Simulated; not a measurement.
**Electron–phonon scattering in LiTi2 in the C11b ordering**

How good a conductor is LiTi2 in the C11b ordering when only phonons scatter, and how much computing does the answer need?

Method: DFT PBE, scalar-relativistic, plane waves, PAW, in the first sound run; inputs show where later runs differ.

The structure was built from a prototype and need not be the compound's stable phase.

**1. Starting point**

The structure is tetragonal, space group I4/mmm (No. 139). The conventional cell has a = 3.353 Å, b = 3.353 Å, c = 10.060 Å, α = 90.00°, β = 90.00°, γ = 90.00°. Li has 8 Ti at 2.90 Å nearest. Ti has 4 Li at 2.90 Å and 4 Ti at 2.90 Å nearest. Farther neighbours are not listed.

**2. A first look on a coarse mesh**

A single point on a coarse mesh shows the starting pressure, whether the crystal is a metal and what a step costs.

input.yaml

```yaml
crystal:
  lattice:
    - [3.35331, 0.0, 0.0]
    - [0.0, 3.35331, 0.0]
    - [1.67665, 1.67665, 5.02996]
  atoms:
    - { symbol: Li, position: [0.0, 0.0, 0.0] }
    - { symbol: Ti, position: [0.66666667, 0.66666667, 0.66666667] }
    - { symbol: Ti, position: [0.33333333, 0.33333333, 0.33333333] }
kpoints:
  mp_grid: { grid: [6, 6, 6] }
hamiltonian:
  xc: pbe
scf:
  occupations: { method: gaussian, width: 0.1 }
output:
  forces: true
  stress: true
  eigenvalues: true
```

Run with:

```sh
> dft run input.yaml --threads 4 --pin off --max-ram 8192MiB --backend cpu --events-out ev --progress --plain --runs-dir out
```

Numbers of over 12 decimals in the logs are rounded to 6 here.

Output:

```text
[the first part of the log is left out]
E sigma→0 (E₀):  -5203.011788 eV
Entropy (-TS):   -0.017973 eV (-5.991 meV/atom)
Fermi energy:    8.287566 eV
--- Per-component energies (eV) ---
  E_band       = -505.283911
  E_kinetic    = 559.399318
  E_local      = -2228.783722  (includes V_loc(G=0)·N_el)
  E_nonlocal   = -15.927563
  E_hartree    = 893.358097
  E_xc         = -202.337138
  E_vxc        = -253.198044  (∫ρ·V_xc dr)
  E_paw        = -2115.710486  (= ΣΔE_a)
  E_vpaw       = -353.488046  (= ΣTr[D̂ρ^β])
  E_aug_tail   = 0.000251  (compensation charges beyond the density's cutoff)
  E_ewald      = -2093.001559
  E_smearing   = -0.017973  (= −TS)
  E_closure    = 0.000000  (closes the sum)
  Σ components = -5203.020775   (vs F -5203.020775, Δ=0.00e0)
--- Forces (eV/Å), atoms counted from 1 ---
  atom   1  Li     0.00000000     0.00000000     0.00000000
  atom   2  Ti     0.00000023     0.00000023    -0.45787447
  atom   3  Ti    -0.00000023    -0.00000023     0.45787447
  max |Σ_I F_I| component: 1.11e-16 eV/Å
--- Stress (GPa, compression-positive) ---
      -10.057309       0.000000      -0.000003
        0.000000     -10.057309      -0.000003
       -0.000003      -0.000003      -3.499482
  P = ⅓ Tr σ = -7.8714 GPa (-78.714 kbar)
--- Band table (eV; the first three rows and the last of 30) ---
  k-point 0: bands = ["-48.7603", "-48.6782", "-36.7957", "-25.0321", "-25.0170", "-25.0170", "-24.8461", "-24.8461", "-24.8132", "3.1653", "6.4717", "7.2215", "8.0708", "9.0862", "9.2768", "9.2768", "9.5143", "9.8781"]
  k-point 1: bands = ["-48.7595", "-48.6790", "-36.7957", "-25.0233", "-25.0179", "-25.0179", "-24.8452", "-24.8452", "-24.8223", "3.3201", "6.2543", "7.1794", "7.8531", "9.1539", "9.1539", "9.1543", "9.5228", "10.0765"]
  k-point 2: bands = ["-48.7578", "-48.6807", "-36.7958", "-25.0197", "-25.0197", "-25.0025", "-24.8435", "-24.8434", "-24.8434", "3.7463", "5.6363", "7.1024", "7.5573", "9.0001", "9.0001", "9.2841", "9.5404", "10.3994"]
  k-point 29: bands = ["-48.7077", "-48.7045", "-36.7909", "-25.1330", "-25.1307", "-24.9279", "-24.8867", "-24.8839", "-24.8816", "6.8276", "6.9774", "7.4555", "7.5648", "8.1101", "8.5634", "9.2819", "10.4031", "10.6910"]
```

Run time: 0.47 s. Hardware: 4 threads of Arm Neoverse V2, shared host; peak memory 0.34 GiB; 1.5 s of CPU time.

Numbers from this step:

| Item | Value |
| --- | --- |
| pressure | -7.871 GPa |
| volume per atom | 18.85 Å³ |
| metallic on mesh | yes |
| gap on the k-mesh | 0 eV |

The start is at -7.9 GPa on this mesh and has no gap.

**3. Relaxation**

Lattice constant and positions set the bands and the force constants, so the cell is relaxed first.

input.yaml: that of step 2 with these lines changed.

```diff
@@ -10,3 +10,3 @@
 kpoints:
-  mp_grid: { grid: [6, 6, 6] }
+  mp_grid: { grid: [10, 10, 10] }
 hamiltonian:
@@ -19 +19,6 @@
   eigenvalues: true
+relax:
+  adjacent_minimum: "off"
+  f_tol: 0.005
+  max_steps: 80
+  cell: { stress_tol: 0.05 }
```

Output:

```text
[...]
Crystal: 3 atoms, lattice volume = 56.560 Å³
Basis set: ecut = 420 eV, 1109 PW (Γ), exchange–correlation on 48×48×80 points (8 copies of the dense FFT grid, shifted against one another)
Bands: 18, of which v1, the nominal top of the filled ones, is band 14 counted from 1 (13 counted from 0)
Symmetry: 16 space group operations
[...]
k-points: 102 of 1000
[...]
SCF iter   1: F=—  HF=-5203.024658 eV  |F-HF|=—  |Δ(HF+E_count)|=         —  Δρ=6.75e-3  dr2=1.69e-2  ethr=1.77e-3  ⟨swp⟩=4.0  Hψ=7056  notcnv=0
[...]
SCF iter   6: F=-5203.020027 eV  HF=-5203.020027 eV  |F-HF|=7.54e-9  |Δ(HF+E_count)|=   5.02e-9  Δρ=8.45e-6  dr2=4.64e-8  ethr=3.70e-10  ⟨swp⟩=2.8  Hψ=6983  notcnv=0
SCF 1 converged in 6 iterations: F = -5203.020027 eV  dr2 = 4.64e-8
[...]
relax step   1: F+E_penalty+E_count = -5203.02002707 eV  Δ(F+E_penalty+E_count) = +0.000e0 eV  max|allowed force component| = 3.754e-1 eV/Å  Δτ_max = 0.0000 Å  P = -7.855 GPa  Ω = 56.560 Å³  (6 SCF iters, dr2 threshold 1.00e-7 eV, accepted)
Crystal: 3 atoms, lattice volume = 50.556 Å³
Basis set: ecut = 420 eV, 1005 PW (Γ), exchange–correlation on 48×48×80 points (8 copies of the dense FFT grid, shifted against one another)
[...]
iter 1 solved again at ethr=2.20e-4 eV; its pass at ethr=3.10e-3 eV (dr2=5.93e-2 eV) is discarded
[...]
SCF iter   6: F=-5203.257337 eV  HF=-5203.257337 eV  |F-HF|=1.51e-7  |Δ(HF+E_count)|=   5.29e-7  Δρ=2.06e-5  dr2=2.34e-7  ethr=1.11e-9  ⟨swp⟩=5.5  Hψ=8198  notcnv=0
SCF 2 converged in 6 iterations: F = -5203.257337 eV  dr2 = 2.34e-7
relax step   2: F+E_penalty+E_count = -5203.25733655 eV  Δ(F+E_penalty+E_count) = -2.373e-1 eV  max|allowed force component| = 3.527e-1 eV/Å  Δτ_max = 0.0399 Å  P = -0.202 GPa  Ω = 50.556 Å³  energy of the carried Pulay correction = +3.118e-4 eV  (6 SCF iters, dr2 threshold 3.00e-7 eV, accepted)
Crystal: 3 atoms, lattice volume = 48.958 Å³
Basis set: ecut = 420 eV, 957 PW (Γ), exchange–correlation on 48×48×80 points (8 copies of the dense FFT grid, shifted against one another)
[...]
SCF iter   6: F=-5203.372084 eV  HF=-5203.372084 eV  |F-HF|=2.19e-8  |Δ(HF+E_count)|=   2.84e-7  Δρ=1.11e-5  dr2=6.96e-8  ethr=1.11e-9  ⟨swp⟩=5.4  Hψ=8381  notcnv=0
SCF 3 converged in 6 iterations: F = -5203.372084 eV  dr2 = 6.96e-8
relax step   3: F+E_penalty+E_count = -5203.37208382 eV  Δ(F+E_penalty+E_count) = -1.147e-1 eV  max|allowed force component| = 1.334e-1 eV/Å  Δτ_max = 0.0337 Å  P = +1.414 GPa  Ω = 48.958 Å³  energy of the carried Pulay correction = +4.009e-4 eV  (6 SCF iters, dr2 threshold 3.00e-7 eV, accepted)
[... from here on, the SCF cycles and remarks between the steps are left out ...]
relax step   4: F+E_penalty+E_count = -5203.43572571 eV  Δ(F+E_penalty+E_count) = -6.364e-2 eV  max|allowed force component| = 1.679e-1 eV/Å  Δτ_max = 0.0232 Å  P = +1.483 GPa  Ω = 49.492 Å³  energy of the carried Pulay correction = +3.708e-4 eV  (6 SCF iters, dr2 threshold 3.00e-7 eV, accepted)
relax step   5: F+E_penalty+E_count = -5203.49110992 eV  Δ(F+E_penalty+E_count) = -5.538e-2 eV  max|allowed force component| = 9.599e-2 eV/Å  Δτ_max = 0.0421 Å  P = +1.186 GPa  Ω = 50.737 Å³  energy of the carried Pulay correction = +3.019e-4 eV  (7 SCF iters, dr2 threshold 3.00e-7 eV, accepted)
relax step   6: F+E_penalty+E_count = -5203.52607984 eV  Δ(F+E_penalty+E_count) = -3.497e-2 eV  max|allowed force component| = 1.696e-2 eV/Å  Δτ_max = 0.0101 Å  P = +0.783 GPa  Ω = 51.176 Å³  energy of the carried Pulay correction = +2.781e-4 eV  (6 SCF iters, dr2 threshold 3.00e-7 eV, accepted)
relax step   7: F+E_penalty+E_count = -5203.52921903 eV  Δ(F+E_penalty+E_count) = -3.139e-3 eV  max|allowed force component| = 8.294e-2 eV/Å  Δτ_max = 0.0201 Å  P = -0.203 GPa  Ω = 52.119 Å³  energy of the carried Pulay correction = +2.273e-4 eV  (6 SCF iters, dr2 threshold 3.00e-7 eV, accepted)
relax step   8: F+E_penalty+E_count = -5203.53208435 eV  Δ(F+E_penalty+E_count) = -2.865e-3 eV  max|allowed force component| = 7.408e-4 eV/Å  Δτ_max = 0.0090 Å  P = -0.074 GPa  Ω = 51.880 Å³  energy of the carried Pulay correction = +2.401e-4 eV  (6 SCF iters, dr2 threshold 3.00e-7 eV, accepted)
relax step   9: F+E_penalty+E_count = -5203.53211537 eV  Δ(F+E_penalty+E_count) = -3.101e-5 eV  max|allowed force component| = 1.234e-3 eV/Å  Δτ_max = 0.0007 Å  P = +0.021 GPa  Ω = 51.814 Å³  energy of the carried Pulay correction = +2.437e-4 eV  (6 SCF iters, dr2 threshold 5.04e-8 eV, accepted)
relax step  10: F+E_penalty+E_count = -5203.56101887 eV  Δ(F+E_penalty+E_count) = -2.890e-2 eV  max|allowed force component| = 6.965e-3 eV/Å  Δτ_max = 0.0000 Å  P = +0.927 GPa  Ω = 51.814 Å³  stress off target by 2.53e0 GPa  SCF on the basis re-selected at this cell (its energy is not comparable with the rows above)  (8 SCF iters)
relax step  11: F+E_penalty+E_count = -5203.57953132 eV  Δ(F+E_penalty+E_count) = -1.851e-2 eV  max|allowed force component| = 2.309e-2 eV/Å  Δτ_max = 0.0102 Å  P = +0.502 GPa  Ω = 52.496 Å³  energy of the carried Pulay correction = -4.543e-5 eV  (6 SCF iters, dr2 threshold 3.00e-7 eV, accepted)
relax step  12: F+E_penalty+E_count = -5203.60684218 eV  Δ(F+E_penalty+E_count) = -2.731e-2 eV  max|allowed force component| = 6.367e-4 eV/Å  Δτ_max = 0.0209 Å  P = +0.832 GPa  Ω = 53.061 Å³  energy of the carried Pulay correction = -8.245e-5 eV  (6 SCF iters, dr2 threshold 3.00e-7 eV, accepted)
relax step  13: F+E_penalty+E_count = -5203.63509327 eV  Δ(F+E_penalty+E_count) = -2.825e-2 eV  max|allowed force component| = 2.873e-2 eV/Å  Δτ_max = 0.0188 Å  P = +0.575 GPa  Ω = 53.963 Å³  energy of the carried Pulay correction = -1.409e-4 eV  (6 SCF iters, dr2 threshold 3.00e-7 eV, accepted)
relax step  14: F+E_penalty+E_count = -5203.63466432 eV  Δ(F+E_penalty+E_count) = +4.289e-4 eV  max|allowed force component| = 2.973e-1 eV/Å  Δτ_max = 0.0048 Å  P = -0.942 GPa  Ω = 54.806 Å³  energy of the carried Pulay correction = -1.946e-4 eV  (6 SCF iters, dr2 threshold 3.00e-7 eV, rejected (line search))
relax step  15: F+E_penalty+E_count = -5203.64160521 eV  Δ(F+E_penalty+E_count) = -6.512e-3 eV  max|allowed force component| = 4.323e-2 eV/Å  Δτ_max = 0.0073 Å  P = +0.384 GPa  Ω = 54.383 Å³  energy of the carried Pulay correction = -1.677e-4 eV  (9 SCF iters, accepted)
relax step  16: F+E_penalty+E_count = -5203.64248220 eV  Δ(F+E_penalty+E_count) = -8.770e-4 eV  max|allowed force component| = 4.464e-3 eV/Å  Δτ_max = 0.0004 Å  P = +0.049 GPa  Ω = 54.629 Å³  energy of the carried Pulay correction = -1.834e-4 eV  (6 SCF iters, dr2 threshold 3.00e-7 eV, accepted)
relax step  17: F+E_penalty+E_count = -5203.64251469 eV  Δ(F+E_penalty+E_count) = -3.249e-5 eV  max|allowed force component| = 9.962e-4 eV/Å  Δτ_max = 0.0010 Å  P = -0.006 GPa  Ω = 54.711 Å³  energy of the carried Pulay correction = -1.886e-4 eV  (6 SCF iters, dr2 threshold 3.17e-8 eV, accepted)
relax step  18: F+E_penalty+E_count = -5203.64854030 eV  Δ(F+E_penalty+E_count) = -6.026e-3 eV  max|allowed force component| = 7.301e-4 eV/Å  Δτ_max = 0.0000 Å  P = +0.242 GPa  Ω = 54.711 Å³  stress off target by 6.42e-1 GPa  SCF on the basis re-selected at this cell (its energy is not comparable with the rows above)  (7 SCF iters)
relax step  19: F+E_penalty+E_count = -5203.64967277 eV  Δ(F+E_penalty+E_count) = -1.132e-3 eV  max|allowed force component| = 1.588e-3 eV/Å  Δτ_max = 0.0030 Å  P = +0.075 GPa  Ω = 54.982 Å³  energy of the carried Pulay correction = -1.671e-5 eV  (6 SCF iters, dr2 threshold 3.00e-7 eV, accepted)
relax step  20: F+E_penalty+E_count = -5203.64981801 eV  Δ(F+E_penalty+E_count) = -1.452e-4 eV  max|allowed force component| = 8.748e-5 eV/Å  Δτ_max = 0.0015 Å  P = +0.002 GPa  Ω = 55.113 Å³  energy of the carried Pulay correction = -2.542e-5 eV  (6 SCF iters, dr2 threshold 1.13e-7 eV, accepted)
[...]
SCF iter   8: F=-5203.649840 eV  HF=-5203.649840 eV  |F-HF|=1.82e-12  |Δ(HF+E_count)|=  3.64e-12  Δρ=5.29e-10  dr2=1.16e-16  ethr=1.00e-12  ⟨swp⟩=1.4  Hψ=4173  notcnv=0
SCF 21 converged in 8 iterations: F = -5203.649840 eV  dr2 = 1.16e-16
relax step  21: F+E_penalty+E_count = -5203.64984028 eV  Δ(F+E_penalty+E_count) = -2.227e-5 eV  max|allowed force component| = 6.233e-5 eV/Å  Δτ_max = 0.0000 Å  P = -0.000 GPa  Ω = 55.113 Å³  stress off target by 1.58e-2 GPa  SCF on the basis re-selected at this cell (its energy is not comparable with the rows above)  (8 SCF iters)
[...]
SCF converged after 8 iterations
Free energy (F): -5203.649840 eV
[...]
Internal energy: -5203.638182 eV  (E = F + TS)
E sigma→0 (E₀):  -5203.644011 eV
Entropy (-TS):   -0.011659 eV (-3.886 meV/atom)
Fermi energy:    8.587877 eV
[...]
--- Forces (eV/Å), atoms counted from 1 ---
  atom   1  Li     0.00000000    -0.00000000     0.00000000
  atom   2  Ti    -0.00000000    -0.00000000     0.00006233
  atom   3  Ti     0.00000000     0.00000000    -0.00006233
  max |Σ_I F_I| component: 0.00e0 eV/Å
--- Stress (GPa, compression-positive) ---
       -0.007921       0.000000      -0.000000
        0.000000      -0.007921      -0.000000
       -0.000000      -0.000000       0.015821
  P = ⅓ Tr σ = -0.0000 GPa (-0.000 kbar)
--- Band table (eV; the first three rows and the last of 102) ---
  k-point 0: bands = [... 10 lower, 5.4858, 6.9399, 7.0944, 8.0831, 8.7426, 10.1490, 10.1490, 10.9998]
  k-point 1: bands = [... 10 lower, 5.4269, 6.9095, 7.0942, 8.1896, 8.7431, 10.1479, 10.1479, 11.0050]
  k-point 2: bands = [... 10 lower, 5.2746, 6.8542, 7.0935, 8.4416, 8.7443, 10.1451, 10.1451, 11.0209]
  k-point 101: bands = [... 10 lower, 6.5326, 7.4697, 7.4917, 9.9448, 10.0963, 11.0187, 11.3454, 12.3026]
--- Relaxed structure (18 steps of the walk, 17 accepted, 3 SCFs on fresh bases) ---
  F+E_penalty+E_count = -5203.64984028 eV   max|allowed force component| = 6.233e-5 eV/Å   (the final SCF, on the basis selected at the relaxed cell)
  cell:  # Å, volume = 55.1133 Å³
    - [2.802579, -3.4621491690329273e-13, 1.3929428567428935e-6]
    - [-3.4621491697172517e-13, 2.802579, 1.3929428568805795e-6]
    - [1.401286, 1.401286, 7.016828]
  atoms:
    - { symbol: Li, position: [2.2991811834846817e-19, 2.2991926950245996e-19, -4.598375801465038e-19] }
    - { symbol: Ti, position: [0.682088, 0.682088, 0.635824] }
    - { symbol: Ti, position: [0.317912, 0.317912, 0.364176] }
```

Wall time 27 s (4 threads); peak memory 0.43 GiB; 1.7 min of CPU time.

The steps of the relaxation:

| step | energy less that of the first step (eV) | largest force component (eV/Å) | pressure (GPa) | volume (Å³) |
| --- | --- | --- | --- | --- |
| 1 | 0.0000 | 0.3754 | -7.86 | 56.56 |
| 2 | -0.2373 | 0.3527 | -0.20 | 50.56 |
| 3 | -0.3521 | 0.1334 | 1.41 | 48.96 |
| 4 | -0.4157 | 0.1679 | 1.48 | 49.49 |
| 5 | -0.4711 | 0.0960 | 1.19 | 50.74 |
| 6 | -0.5061 | 0.0170 | 0.78 | 51.18 |
| 7 | -0.5092 | 0.0829 | -0.20 | 52.12 |
| 8 | -0.5121 | 0.0007 | -0.07 | 51.88 |
| 9 | -0.5121 | 0.0012 | 0.02 | 51.81 |
| 10* | -0.5410 | 0.0070 | 0.93 | 51.81 |
| 11 | -0.5595 | 0.0231 | 0.50 | 52.50 |
| 12 | -0.5868 | 0.0006 | 0.83 | 53.06 |
| 13 | -0.6151 | 0.0287 | 0.57 | 53.96 |
| 14 | -0.6146 | 0.2973 | -0.94 | 54.81 |
| 15 | -0.6216 | 0.0432 | 0.38 | 54.38 |
| 16 | -0.6225 | 0.0045 | 0.05 | 54.63 |
| 17 | -0.6225 | 0.0010 | -0.01 | 54.71 |
| 18* | -0.6285 | 0.0007 | 0.24 | 54.71 |
| 19 | -0.6296 | 0.0016 | 0.08 | 54.98 |
| 20 | -0.6298 | 0.0001 | 0.00 | 55.11 |
| 21* | -0.6298 | 0.0001 | 0.00 | 55.11 |

Relaxation steps marked * repeat the geometry before them on a plane-wave basis chosen anew for their cell, so energy and pressure can jump there. Relaxation step 14 was tried and not accepted.

The run keeps the 16 symmetry operations that it works with, so distortions that break them were not tested.

| cell as run | before | after | change |
| --- | --- | --- | --- |
| a (Å) | 3.353 | 2.803 | -16.4 % |
| b (Å) | 3.353 | 2.803 | -16.4 % |
| c (Å) | 5.561 | 7.291 | +31.1 % |
| α (°) | 72.45 | 78.92 | +8.9 % |
| β (°) | 72.45 | 78.92 | +8.9 % |
| volume (Å³/atom) | 18.85 | 18.37 | -2.6 % |

The atoms that moved most (Å, as changes of fractional coordinates times the final cell):

| atom | dx | dy | dz | length |
| --- | --- | --- | --- | --- |
| Ti2 | 0.000 | 0.000 | -0.216 | 0.216 |
| Ti3 | 0.000 | 0.000 | 0.216 | 0.216 |

Final coordinates:

```
Li Ti
1.0
     2.80258    0.00000    0.00000
     0.00000    2.80258    0.00000
     1.40129    1.40129    7.01683
Li Ti
1 2
Direct
  0.00000 0.00000 0.00000
  0.68209 0.68209 0.63582
  0.31791 0.31791 0.36418
```

Numbers from this step:

| Property | Result |
| --- | --- |
| pressure | -6.94e-6 GPa |
| volume per atom | 18.37 Å³ |

The largest force is now 6.2e-5 eV/Å and the largest stress component 0.016 GPa.

**4. Relaxing tightly for phonons**

No force is left; the cell is relaxed once more with another smearing and tight thresholds.

input.yaml

```yaml
crystal:
  lattice:
    - [2.8025787407, 0.0, 1.3929e-06]
    - [0.0, 2.8025787407, 1.3929e-06]
    - [1.4012858829, 1.4012858829, 7.016828019]
  atoms:
    - { symbol: Li, position: [0.0, 0.0, 0.0] }
    - { symbol: Ti, position: [0.6820880156, 0.6820880156, 0.6358239689] }
    - { symbol: Ti, position: [0.3179119844, 0.3179119844, 0.3641760311] }
kpoints:
  mp_grid: { grid: [9, 9, 9] }
hamiltonian:
  xc: pbe
scf:
  occupations: { method: methfessel_paxton, width: 0.2 }
output:
  forces: true
  stress: true
  eigenvalues: true
relax:
  adjacent_minimum: "off"
  f_tol: 0.001
  max_steps: 60
  cell: { stress_tol: 0.01 }
```

Output:

```text
[the first part of the log is left out]
  E_vxc        = -256.609098  (∫ρ·V_xc dr)
  E_paw        = -2116.811771  (= ΣΔE_a)
  E_vpaw       = -355.443148  (= ΣTr[D̂ρ^β])
  E_aug_tail   = 0.000259  (compensation charges beyond the density's cutoff)
  E_ewald      = -1742.189410
  E_smearing   = 0.002019  (= −TS)
  E_closure    = -0.000000  (closes the sum)
  Σ components = -5203.641497   (vs F -5203.641497, Δ=0.00e0)
--- Forces (eV/Å), atoms counted from 1 ---
  atom   1  Li     0.00000000     0.00000000     0.00000000
[...]
0.000000       0.000000       0.000626
  P = ⅓ Tr σ = 0.0014 GPa (0.014 kbar)
--- Band table (eV; the first three rows and the last of 75) ---
[...]
--- Relaxed structure (4 steps of the walk, 4 accepted, 1 SCFs on fresh bases) ---
[...]
cell:  # Å, volume = 55.2389 Å³
    - [2.796331, -3.453724703059112e-13, 1.3898030287239544e-6]
    - [-3.453724703062073e-13, 2.796331, 1.3898030287245513e-6]
    - [1.398162, 1.398162, 7.064282]
  atoms:
    - { symbol: Li, position: [0, 0, 0] }
    - { symbol: Ti, position: [0.682419, 0.682419, 0.635162] }
    - { symbol: Ti, position: [0.317581, 0.317581, 0.364838] }
```

Wall time 4.3 s (4 threads); peak memory 0.41 GiB; 16 s of CPU time.

The steps of the relaxation:

| step | energy less that of the first step (eV) | largest force component (eV/Å) | pressure (GPa) | volume (Å³) |
| --- | --- | --- | --- | --- |
| 1 | 0.0000 | 0.0227 | -0.04 | 55.11 |
| 2 | -0.0003 | 0.0268 | 0.04 | 55.25 |
| 3 | -0.0004 | 0.0052 | 0.00 | 55.25 |
| 4 | -0.0004 | 0.0001 | 0.00 | 55.24 |
| 5 | -0.0004 | 0.0001 | 0.00 | 55.24 |

The log counts 1 steps on a newly chosen plane-wave basis, not all of them marked here; energy and pressure can jump at such steps.

| conventional cell, symmetrised | before | after | change |
| --- | --- | --- | --- |
| a (Å) | 2.803 | 2.796 | -0.2 % |
| b (Å) | 2.803 | 2.796 | -0.2 % |
| c (Å) | 14.034 | 14.129 | +0.7 % |
| volume (Å³/atom) | 18.37 | 18.41 | +0.2 % |

The relaxed structure:

```cif
data_structure
_symmetry_space_group_name_H-M 'P 1'
_symmetry_Int_Tables_number 1
_cell_length_a 2.7963
_cell_length_b 2.7963
_cell_length_c 7.3358
_cell_angle_alpha 79.012
_cell_angle_beta 79.012
_cell_angle_gamma 90.000
_cell_volume 55.24
loop_
_atom_site_label
_atom_site_type_symbol
_atom_site_fract_x
_atom_site_fract_y
_atom_site_fract_z
_atom_site_occupancy
Li1 Li 0.00000 0.00000 0.00000 1
Ti2 Ti 0.68242 0.68242 0.63516 1
Ti3 Ti 0.31758 0.31758 0.36484 1
```

Numbers from this step:

- pressure: 0.001443 GPa
- volume per atom: 18.41 Å³

The largest force is now 7.0e-5 eV/Å and the largest stress component 0.0019 GPa, small enough for phonons.

(Part 1 of 4 ends here.)

[Logs are printed without paths, hosts, clocks, repeated set-up lines and the standing remarks that a program may print on its own settings, such as how far it seeks lower states.]

[Hosts, paths, dates, database ids (printed as entryN), source tags and the programs' standing remarks are cut or masked in the printed files.]
